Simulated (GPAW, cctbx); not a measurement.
# By hand: from a DFT structure factor to an extinction distance in MgF2

MgF2, P4_2/mnm (no. 136), a = 4.6719 Å, b = 4.6719 Å, c = 3.0751 Å, α = 90.00°, β = 90.00°, γ = 90.00°.

| atom | mult. | x | y | z |
| --- | --- | --- | --- | --- |
| Mg1 | 2 | 0 | 0 | 0 |
| F1 | 4 | 0.3031 | 0.3031 | 0 |

The structure was built from the rutile structure type, with a starting volume within about 10 % of a database entry's, and then relaxed; it need not be the stable form.

A DFT run (GPAW, PBE, 550 eV, 6×4×4 k-points (along the axes of the calculation cell), Fermi–Dirac width 0.05 eV) gives the static X-ray structure factor of 101 as 8.375 e for the conventional cell; superposed free atoms give 8.758 e. **Problem.** Find the Fourier component V of the crystal potential and the two-beam extinction distance at 120 kV in both cases.

## 1. Geometry

The cell volume is Ω = 67.12 Å³ and d(101) = 2.5686 Å, so g = 1/d = 0.3893 Å⁻¹.

## 2. The nuclei

Electrons feel nuclei as well as electrons, so the nuclear charges are summed with the same phases.

Phase sums Σ exp(2πi h·x), turned so that the total is real and positive: Mg +2.000, F -1.310. Then F_Z = 12 × (+2.000) + 9 × (-1.310) = 12.21 e. The electron term has the same sign for this reflection.

## 3. Mott–Bethe

Poisson's equation, term by term, gives V = (e/4πε₀)(F_Z − F)/(πΩg²), with e/4πε₀ = 14.3996 V Å.

The prefactor is 14.3996 × 2.5686²/(π × 67.12) = 0.45056 V per electron. Free atoms: (12.21 − 8.758) × 0.45056 = 1.555 V. Crystal: (12.21 − 8.375) × 0.45056 = 1.727 V. F changes by -4.37 % and V by +11.1 %: the same 0.38 e is measured against F_Z − F = 3.5 e in place of F = 8.8 e.

## 4. Extinction distance

In the two-beam case ξ = 1/(λU) with U = 2γm₀eV/h², that is ξ = 150.41 V Å²/(γλV).

At 120 kV, λ = 0.03349 Å and γ = 1.2348. Free atoms: ξ = 2339 Å. Crystal: ξ = 2105 Å. The thickness fringes go as sin²(πt/ξ), so the two patterns slip by a quarter of a period when t|1/ξ₁ − 1/ξ₀| = 1/4, at t ≈ 527 nm. Thermal motion, absorption and many-beam coupling, left out here, change a real pattern.

## 5. Answer

V(101) is 1.73 V against 1.55 V, and ξ is 2105 against 2339 Å. Limits: static atoms, two beams.

Wall times of the underlying runs (MgF2), on shared hosts:

| program | run | level | atoms | k-mesh | cutoff | hardware | wall time |
| --- | --- | --- | --- | --- | --- | --- | --- |
| GPAW | relaxation | PBE | 6 | 5×3×3 | 900 eV | 4 MPI ranks of Arm Neoverse V1 | 59 s |
| GPAW | SCF and density | PBE | 6 | 6×4×4 | 550 eV | 4 MPI ranks of Arm Neoverse V1 | 14 s |
| cctbx | structure factors | – | – | – | – | 1 thread of Arm Neoverse V1 | 0.3 s |

Each time is that of one step. Some steps read the files of earlier runs, which need not all be listed here.
